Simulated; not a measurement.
# 1T-SbSBr monolayer in a perpendicular field

Aim: how the 1T-SbSBr monolayer screens a field along its normal, and what the field does to its bands. A positive field points along +c.

Calculated with an electronic-structure code; plane-wave DFT, PBE-D3(BJ), built-in PAW, in the first sound run; inputs show where later runs differ.

### Step 1. Set-up

The cell holds 3 atoms: 1 Br, 1 Sb and 1 S. Its edges and angles: a = 4.056 Å, b = 4.056 Å, c = 20.802 Å, α = 90.0°, β = 90.0°, γ = 120.0°. Vacuum lies along c.

### Step 2. Relaxing the slab

The starting cell is a guess, so the in-plane lattice and the atoms are relaxed first, with the slab cut off from its images along the normal. The program lengthens the vector along the normal by itself, so c and the volume that it reports differ from the typed ones.

input.yaml reads:

```yaml
crystal:
  lattice:
    - [4.05625, 0.0, 0.0]
    - [-2.028125, 3.5128155441, 0.0]
    - [0.0, 0.0, 20.8017541666]
  atoms:
    - { symbol: Br, position: [0.6666666667, 0.3333333333, 0.4326558197] }
    - { symbol: Sb, position: [0.0, 0.0, 0.5091547151] }
    - { symbol: S, position: [0.3333333333, 0.6666666667, 0.5673441803] }
  periodic: [true, true, false]
kpoints:
  mp_grid: { grid: [12, 12, 1] }
hamiltonian:
  xc: pbe
  dispersion: d3bj
scf:
  occupations: { method: fermi_dirac, width: 0.05 }
  convergence: { dr2_threshold: 1.0e-09 }
relax:
  f_tol: 0.004
  max_steps: 90
  cell: {}
output:
  write_potential: true
  write_density: true
  volumetric_format: npy
```

Command:

```bash
> dft run input.yaml --threads 4 --pin off --max-ram 6144MiB --backend cpu --events-out ev --progress --plain --runs-dir out
```

Numbers of over 12 decimals in the logs are rounded to 6 here.

What it wrote:

```text
Warning: crystal.periodic: the lattice vector that does not repeat stood 0.000° off the slab's normal, 20.802 Å along it as the deck builds it. The run solves the slab on a vector along the normal, 29.404 Å long, with every atom where it was (on the deck's vector they left 18.00 Å outside them, and the widest stretch free of ions among them is 1.59 Å). A fractional position that the run reports is one of the run's ce [...]
Warning: relax.cell: scf.convergence.dr2_threshold = 1e-9 eV is looser than the 1.83055291964e-10 eV advised for a relaxation that steers and ends on the stress (1e-10 eV for each atom of the cell: 3, times the square of relax.cell.stress_2d_tol = 0.05 N/m over 12.8 Å (the atoms' height at the walk's start and 5 Å past either face), 3.906e-2 GPa, over a crystal's default 0.05). What an SCF threshold leaves in a stress goes as its square root, and in the free energy as the threshold itself, and one threshold admits the most on a small cell: [figures from the program's tests cut] Set scf.convergence.dr2_threshold to 1.83055291964e-10 eV or tighter. [rest of the remark cut]
crystal.periodic: the lattice vector that does not repeat stood 0.000° off the slab's normal, 20.802 Å along it as the deck builds it. The run solves the slab on a vector along the normal, 29.404 Å long, with every atom where it was (on the deck's vector they left 18.00 Å outside them, and the widest stretch free of ions among them is 1.59 Å). A fractional position that the run reports is one of the run's cell, which [...]
Engine: dft, aarch64-unknown-linux-gnu
Pseudopotentials: kind: paw
Pseudopotential: Br, paw, valence charge 7, recommended cutoff 420 eV (normal), Br.paw
Pseudopotential: Sb, paw, valence charge 15, recommended cutoff 420 eV (normal), Sb.paw
Pseudopotential: S, paw, valence charge 6, recommended cutoff 420 eV (normal), S.paw
Functional definition: PBE
  parameter kappa = 0.804
  parameter beta = 0.066725
  exchange = pbe_x(kappa = kappa, mu = beta*pi^2/3)
  correlation = pbe_c(beta = beta)
Crystal: 3 atoms, lattice volume = 418.966 Å³
Basis set: ecut = 420 eV, 8151 PW (Γ), exchange–correlation on 60×60×400 points (8 copies of the dense FFT grid, shifted against one another)
Bands: 18, of which v1, the nominal top of the filled ones, is band 14 counted from 1 (13 counted from 0)
Symmetry: 6 space group operations
Space group: P3m1 (ITA 156), of the structure as read, at distance tolerance 7.5e-5 Å
k-points: 19 of 144 (time reversal used)
Non-local potential: Br, projectors of the file, l = 0: 2, l = 1: 2, l = 2: 2
Non-local potential: Sb, projectors of the file, l = 0: 2, l = 1: 2, l = 2: 2, l = 3: 2
Non-local potential: S, projectors of the file, l = 0: 2, l = 1: 2, l = 2: 2
PAW form: soft (Blöchl's): semilocal exchange-correlation on the pseudo side does not see the compensation charge
PAW one-centre angular grid: Br, 110 points (default); XC on 64 Gauss nodes
PAW one-centre angular grid: Sb, 590 points (default); XC on 64 Gauss nodes
PAW one-centre angular grid: S, 110 points (default); XC on 64 Gauss nodes
Initial density: superposition of atomic densities (neutral atoms: chi_scale 0, normalization atom), corrected by the library's trained network
Initial wavefunctions: pseudopotential atomic-orbital guess
Functional: x = pbe(κ = 0.804, μ = 0.219515), c = pbe(β = 0.066725)
SCF iter   1: F=—  HF=-10171.277456 eV  |F-HF|=—  |Δ(HF+E_count)|=         —  Δρ=8.69e-4  dr2=1.12e-2  ethr=1.77e-3  ⟨swp⟩=14.6  Hψ=3071  notcnv=0
preconditioner: auto → none  [insulator: Δε(μ)=0.727 eV  Ē_g=9.713 eV  σ=0.050 eV  W_gap=1.00  n_scr=16 (ndim 8)  ℏωp=7.7 eV  f_vac=0.776  D(μ)=0.00/eV (n_scr^D=0)  ε∞_Penn≈1.6]
SCF iter   2: F=—  HF=-10171.277943 eV  |F-HF|=—  |Δ(HF+E_count)|=   4.87e-4  Δρ=5.60e-4  dr2=3.89e-3  ethr=3.98e-5  ⟨swp⟩=3.6  Hψ=1013  notcnv=0
SCF iter   3: F=—  HF=-10171.277826 eV  |F-HF|=—  |Δ(HF+E_count)|=   1.16e-4  Δρ=3.39e-4  dr2=2.79e-3  ethr=1.39e-5  ⟨swp⟩=2.6  Hψ=626  notcnv=0
SCF iter   4: F=—  HF=-10171.278283 eV  |F-HF|=—  |Δ(HF+E_count)|=   4.57e-4  Δρ=3.42e-4  dr2=4.16e-3  ethr=9.95e-6  ⟨swp⟩=2.8  Hψ=532  notcnv=0
SCF iter   5: F=—  HF=-10171.278065 eV  |F-HF|=—  |Δ(HF+E_count)|=   2.18e-4  Δρ=1.25e-4  dr2=4.12e-4  ethr=9.95e-6  ⟨swp⟩=1.6  Hψ=400  notcnv=0
SCF iter   6: F=—  HF=-10171.278165 eV  |F-HF|=—  |Δ(HF+E_count)|=   1.00e-4  Δρ=3.11e-5  dr2=4.24e-6  ethr=1.47e-6  ⟨swp⟩=2.5  Hψ=497  notcnv=0
SCF iter   7: F=—  HF=-10171.278167 eV  |F-HF|=—  |Δ(HF+E_count)|=   1.63e-6  Δρ=1.29e-5  dr2=1.31e-6  ethr=1.51e-8  ⟨swp⟩=3.3  Hψ=750  notcnv=0
SCF iter   8: F=—  HF=-10171.278150 eV  |F-HF|=—  |Δ(HF+E_count)|=   1.69e-5  Δρ=3.86e-6  dr2=2.61e-7  ethr=4.67e-9  ⟨swp⟩=3.4  Hψ=729  notcnv=0
SCF iter   9: F=—  HF=-10171.278150 eV  |F-HF|=—  |Δ(HF+E_count)|=   3.00e-8  Δρ=1.41e-6  dr2=6.19e-9  ethr=9.33e-10  ⟨swp⟩=2.9  Hψ=668  notcnv=0
SCF iter  10: F=—  HF=-10171.278150 eV  |F-HF|=—  |Δ(HF+E_count)|=   7.71e-9  Δρ=4.76e-7  dr2=2.59e-9  ethr=2.21e-11  ⟨swp⟩=3.7  Hψ=790  notcnv=0
SCF iter  11: F=-10171.278150 eV  HF=-10171.278150 eV  |F-HF|=3.78e-10  |Δ(HF+E_count)|=   1.73e-9  Δρ=8.97e-8  dr2=1.11e-10  ethr=3.57e-12  ⟨swp⟩=9.0  Hψ=2601  notcnv=0
SCF 1 converged in 11 iterations: F = -10171.278150 eV  dr2 = 1.11e-10
  greatest PAW one-centre occupation: 0.996 electrons in one spin orbital (limit 2), on the Sb atom at site 1 (counted from 0), in its partial waves of l = 2
relax step   1: F+E_penalty+E_count = -10171.27815002 eV  Δ(F+E_penalty+E_count) = +0.000e0 eV  max|allowed force component| = 1.641e0 eV/Å  Δτ_max = 0.0000 Å  P = +2.005 N/m  Ω = 418.966 Å³  fix = [c, alpha, beta]  reactions: c +0.000 N/m  (11 SCF iters, accepted)
Crystal: 3 atoms, lattice volume = 420.343 Å³
Basis set: ecut = 420 eV, 8163 PW (Γ), exchange–correlation on 60×60×400 points (8 copies of the dense FFT grid, shifted against one another)
Initial density: handed on by an earlier stage of this run
Initial wavefunctions: those handed on with the density
iter 1 solved again at ethr=1.11e-3 eV; its pass at ethr=3.10e-3 eV (dr2=3.12e-1 eV) is discarded
SCF iter   1: F=—  HF=-10171.596427 eV  |F-HF|=—  |Δ(HF+E_count)|=         —  Δρ=3.06e-3  dr2=3.31e-1  ethr=1.11e-3  ⟨swp⟩=1.8  Hψ=2754  notcnv=0
preconditioner: auto → none  [insulator: Δε(μ)=1.176 eV  Ē_g=9.321 eV  σ=0.050 eV  W_gap=1.00  n_scr=16 (ndim 8)  ℏωp=7.7 eV  f_vac=0.764  D(μ)=0.00/eV (n_scr^D=0)  ε∞_Penn≈1.7]
SCF iter   2: F=—  HF=-10172.019247 eV  |F-HF|=—  |Δ(HF+E_count)|=   4.23e-1  Δρ=1.09e-2  dr2=5.23e0  ethr=1.11e-3  ⟨swp⟩=5.9  Hψ=1309  notcnv=0  recentre
[...]
SCF iter   4: F=—  HF=-10171.562110 eV  |F-HF|=—  |Δ(HF+E_count)|=   6.38e-4  Δρ=2.27e-4  dr2=1.74e-4  ethr=1.78e-5  ⟨swp⟩=2.0  Hψ=409  notcnv=0
SCF iter   5: F=—  HF=-10171.562103 eV  |F-HF|=—  |Δ(HF+E_count)|=   6.97e-6  Δρ=7.08e-5  dr2=1.94e-5  ethr=6.20e-7  ⟨swp⟩=3.2  Hψ=679  notcnv=0
SCF iter   6: F=—  HF=-10171.562055 eV  |F-HF|=—  |Δ(HF+E_count)|=   4.76e-5  Δρ=2.51e-5  dr2=2.34e-6  ethr=6.95e-8  ⟨swp⟩=2.6  Hψ=649  notcnv=0
SCF iter   7: F=—  HF=-10171.562038 eV  |F-HF|=—  |Δ(HF+E_count)|=   1.74e-5  Δρ=9.33e-6  dr2=2.86e-7  ethr=8.37e-9  ⟨swp⟩=2.8  Hψ=687  notcnv=0
SCF iter   8: F=—  HF=-10171.562038 eV  |F-HF|=—  |Δ(HF+E_count)|=   3.28e-8  Δρ=1.76e-6  dr2=1.30e-8  ethr=1.02e-9  ⟨swp⟩=2.8  Hψ=599  notcnv=0
SCF iter   9: F=-10171.562038 eV  HF=-10171.562038 eV  |F-HF|=4.66e-10  |Δ(HF+E_count)|=   3.49e-9  Δρ=3.98e-7  dr2=9.48e-10  ethr=3.57e-12  ⟨swp⟩=10.6  Hψ=3039  notcnv=0
SCF 3 converged in 9 iterations: F = -10171.562038 eV  dr2 = 9.48e-10
relax step   3: F+E_penalty+E_count = -10171.56203778 eV  Δ(F+E_penalty+E_count) = -8.715e-3 eV  max|allowed force component| = 2.679e-1 eV/Å  Δτ_max = 0.0522 Å  P = -1.466 N/m  Ω = 419.660 Å³  energy of the carried Pulay correction = -1.749e-5 eV  fix = [c, alpha, beta]  reactions: c -0.000 N/m  (9 SCF iters, accepted)
[...]
relax step   4: F+E_penalty+E_count = -10171.59620024 eV  Δ(F+E_penalty+E_count) = -3.416e-2 eV  max|allowed force component| = 2.163e-2 eV/Å  Δτ_max = 0.0422 Å  P = -0.786 N/m  Ω = 406.680 Å³  energy of the carried Pulay correction = +3.147e-4 eV  fix = [c, alpha, beta]  reactions: c -0.000 N/m  (10 SCF iters, accepted)
[...]
relax step   5: F+E_penalty+E_count = -10171.60702376 eV  Δ(F+E_penalty+E_count) = -1.082e-2 eV  max|allowed force component| = 4.581e-2 eV/Å  Δτ_max = 0.0348 Å  P = +0.023 N/m  Ω = 393.173 Å³  energy of the carried Pulay correction = +6.717e-4 eV  fix = [c, alpha, beta]  reactions: c +0.000 N/m  (9 SCF iters, accepted)
[...]
relax step   6: F+E_penalty+E_count = -10171.60715305 eV  Δ(F+E_penalty+E_count) = -1.293e-4 eV  max|allowed force component| = 4.694e-3 eV/Å  Δτ_max = 0.0057 Å  P = +0.010 N/m  Ω = 393.753 Å³  energy of the carried Pulay correction = +6.561e-4 eV  fix = [c, alpha, beta]  reactions: c +0.000 N/m  (7 SCF iters, accepted)
[...]
relax step   7: F+E_penalty+E_count = -10171.60715385 eV  Δ(F+E_penalty+E_count) = -8.008e-7 eV  max|allowed force component| = 2.624e-4 eV/Å  Δτ_max = 0.0005 Å  P = -0.000 N/m  Ω = 393.813 Å³  energy of the carried Pulay correction = +6.545e-4 eV  fix = [c, alpha, beta]  reactions: c -0.000 N/m  (6 SCF iters, accepted)
Basis set: ecut = 420 eV, 7827 PW (Γ), exchange–correlation on 54×54×400 points (8 copies of the dense FFT grid, shifted against one another)
Initial wavefunctions: pseudopotential atomic-orbital guess (no wavefunctions were taken with the density)
iter 1 solved again at ethr=2.26e-6 eV; its pass at ethr=3.10e-3 eV (dr2=6.33e-4 eV) is discarded
SCF iter   1: F=—  HF=-10171.606514 eV  |F-HF|=—  |Δ(HF+E_count)|=         —  Δρ=2.05e-5  dr2=2.09e-7  ethr=2.26e-6  ⟨swp⟩=5.2  Hψ=4419  notcnv=0
eigensolver tolerance schedule: the retry pair's looser diagonalisation over-reported the residual by 3034.93 of it (diagonalisation noise at an unbounded share of the residual, at the tolerance the schedule requests for it); recorded, not acted on — ethr = c·dr2/N_el stays at c = 1.0e-1
preconditioner: auto → none  [insulator: Δε(μ)=1.459 eV  Ē_g=9.266 eV  σ=0.050 eV  W_gap=1.00  n_scr=16 (ndim 8)  ℏωp=7.9 eV  f_vac=0.757  D(μ)=0.00/eV (n_scr^D=0)  ε∞_Penn≈1.7]
SCF iter   2: F=—  HF=-10171.606509 eV  |F-HF|=—  |Δ(HF+E_count)|=   5.08e-6  Δρ=1.09e-5  dr2=2.40e-7  ethr=7.45e-10  ⟨swp⟩=4.9  Hψ=1100  notcnv=0
SCF iter   3: F=—  HF=-10171.606509 eV  |F-HF|=—  |Δ(HF+E_count)|=   5.86e-7  Δρ=1.07e-5  dr2=4.60e-6  ethr=7.45e-10  ⟨swp⟩=2.5  Hψ=652  notcnv=0  recentre
SCF iter   4: F=—  HF=-10171.606509 eV  |F-HF|=—  |Δ(HF+E_count)|=   3.71e-7  Δρ=1.64e-6  dr2=2.37e-8  ethr=7.45e-10  ⟨swp⟩=3.6  Hψ=708  notcnv=0
SCF iter   5: F=-10171.606509 eV  HF=-10171.606509 eV  |F-HF|=2.86e-10  |Δ(HF+E_count)|=  4.13e-10  Δρ=6.97e-7  dr2=9.18e-10  ethr=3.57e-12  ⟨swp⟩=15.7  Hψ=3618  notcnv=0
SCF 8 converged in 5 iterations: F = -10171.606509 eV  dr2 = 9.18e-10
relax step   8: F+E_penalty+E_count = -10171.60650891 eV  Δ(F+E_penalty+E_count) = +6.449e-4 eV  max|allowed force component| = 9.360e-5 eV/Å  Δτ_max = 0.0000 Å  P = -0.000 N/m  Ω = 393.813 Å³  fix = [c, alpha, beta]  reactions: c -0.000 N/m  stress off target by 2.54e-4 N/m on what of the cell is left free  SCF on the basis re-selected at this cell (its energy is not comparable with the rows above)  (5 SCF iters)
basis re-selected at this cell: Δ(F+E_penalty+E_count) = +6.449e-4 eV, ΔP = +0.000 N/m vs the last step (what re-selecting the basis moved, of the pressure what is left beyond the Pulay correction that the steps carried, after the strain that the cell walked since its last selection, with what the two solves' SCF thresholds leave and, on support functions, any second-order correction that the steps lacked; it is no measure of the basis error at this ecutwfc). The dense FFT grid was sized anew with the basis: this SCF ran on 27×27×200 points, the steps before it on 30×30×200, so part of this shift can come from that change (see relax.cell in the input reference). [rest of the remark cut]
SCF converged after 5 iterations
Free energy (F): -10171.606509 eV
Harris-Foulkes:  -10171.606509 eV  (|F-HF|=2.86e-10)
Internal energy: -10171.606509 eV  (E = F + TS)
E sigma→0 (E₀):  -10171.606509 eV
Entropy (-TS):   -0.000000 eV (-0.000 meV/atom)
Fermi energy:    -5.337942 eV
--- Per-component energies (eV) ---
  E_band       = -559.774375
  E_kinetic    = 444.017194
  E_local      = -33232.115196  (includes V_loc(G=0)·N_el)
  E_nonlocal   = 459.493367
  E_hartree    = 16280.255568
  E_xc         = -498.835171
  E_vxc        = -285.416851  (∫ρ·V_xc dr)
  E_paw        = -7419.724898  (= ΣΔE_a)
  E_vpaw       = -506.265535  (= ΣTr[D̂ρ^β])
  E_aug_tail   = -0.000000  (compensation charges beyond the density's cutoff)
  E_ewald      = 13795.993660
  E_disp       = -0.691032  (pairwise vdW)
  E_smearing   = -0.000000  (= −TS)
  E_closure    = 0.000000  (closes the sum)
  Σ components = -10171.606509   (vs F -10171.606509, Δ=0.00e0)
--- Forces (eV/Å), atoms counted from 1 ---
  atom   1  Br     0.00000000     0.00000000     0.00004612
  atom   2  Sb     0.00000000     0.00000000     0.00004655
  atom   3  S     -0.00000000    -0.00000000    -0.00009407
  max |Σ_I F_I| component: 1.40e-6 eV/Å
--- 2D stress c σ (N/m, compression-positive) ---
       -0.000254       0.000000      -0.000000
       -0.000000      -0.000254      -0.000000
       -0.000000      -0.000000      -0.000000
  P = ½ c Tr σ = -0.0003 N/m
--- Band table (eV; the first three rows and the last of 19) ---
  k-point 0: bands = [... 10 lower, -7.9323, -7.4369, -7.4369, -6.6351, -4.6889, -3.5491, -3.5491, -0.5008]
  k-point 1: bands = [... 10 lower, -8.0813, -7.6764, -7.4155, -6.3579, -4.4165, -3.5863, -3.4336, -0.4020]
  k-point 2: bands = [... 10 lower, -8.3601, -7.9693, -7.4273, -6.1507, -4.1330, -3.2722, -3.1572, -0.2374]
  k-point 18: bands = [... 10 lower, -9.8487, -8.1247, -7.9226, -6.4977, -2.9892, -2.6161, -2.0378, 1.3597]
  the weakly bound empty levels are not read free of the cell's end (no_gap_told)
--- Relaxed structure (7 steps of the walk, 7 accepted, 1 SCFs on fresh bases) ---
  F+E_penalty+E_count = -10171.60650891 eV   max|allowed force component| = 9.360e-5 eV/Å   (the final SCF, on the basis selected at the relaxed cell)
  cell:  # Å, volume = 393.8131 Å³
    - [3.932604, 0, 0]
    - [-1.966302, 3.405735, 0]
    - [0, 0, 29.403508]
  atoms:
    - { symbol: Br, position: [0.666667, 0.333333, 0.295872] }
    - { symbol: Sb, position: [2.4664138607029683e-18, 0, 0.362044] }
    - { symbol: S, position: [0.333333, 0.666667, 0.409748] }
```

Wall time 33 s (4 threads of Arm Neoverse V1, shared host); peak memory 0.69 GiB.

Relaxation path:

| step | energy less that of the first step (eV) | largest force component (eV/Å) | volume (Å³) |
| --- | --- | --- | --- |
| 1 | 0.0000 | 1.6410 | 418.97 |
| 2 | -0.2752 | 0.2656 | 420.34 |
| 3 | -0.2839 | 0.2679 | 419.66 |
| 4 | -0.3180 | 0.0216 | 406.68 |
| 5 | -0.3289 | 0.0458 | 393.17 |
| 6 | -0.3290 | 0.0047 | 393.75 |
| 7 | -0.3290 | 0.0003 | 393.81 |
| 8* | -0.3284 | 0.0001 | 393.81 |

Relaxation steps marked * repeat the geometry before them on a plane-wave basis chosen anew for their cell, so energy and pressure can jump there.

The run keeps the 6 symmetry operations that it works with, so distortions that break them were not tested.

| cell as run | before | after | change |
| --- | --- | --- | --- |
| a (Å) | 4.056 | 3.933 | -3.0 % |
| b (Å) | 4.056 | 3.933 | -3.0 % |

The atoms that moved most (Å, along periodic axes as changes of fractional coordinates times the final cell, across vacuum about the mean position):

| atom | dx | dy | dz | length |
| --- | --- | --- | --- | --- |
| Br1 | 0.000 | 0.000 | -0.300 | 0.300 |
| S3 | 0.000 | 0.000 | 0.246 | 0.246 |
| Sb2 | 0.000 | 0.000 | 0.054 | 0.054 |

The relaxed structure:

```xyz
3
Lattice="3.9326 0.0000 0.0000 -1.9663 3.4057 0.0000 0.0000 0.0000 29.4035" Properties=species:S:1:pos:R:3
Br    1.9663    1.1352    8.6997
Sb    0.0000    0.0000   10.6454
S     0.0000    2.2705   12.0480
```

The lattice constant a goes from 4.056 to 3.933 Å.

(Part 1 of 4 ends here.)

[Logs are printed without paths, hosts, clocks, repeated set-up lines and the standing remarks that a program may print on its own settings, such as how far it seeks lower states.]

[Hosts, paths, dates, database ids (printed as entryN), source tags and the programs' standing remarks are cut or masked in the printed files.]

[Maps of the electrostatic potential energy from the program leave out the sawtooth potential of an applied field or a dipole correction, so their vacuum need not be flat; planar profiles and work functions include it.]
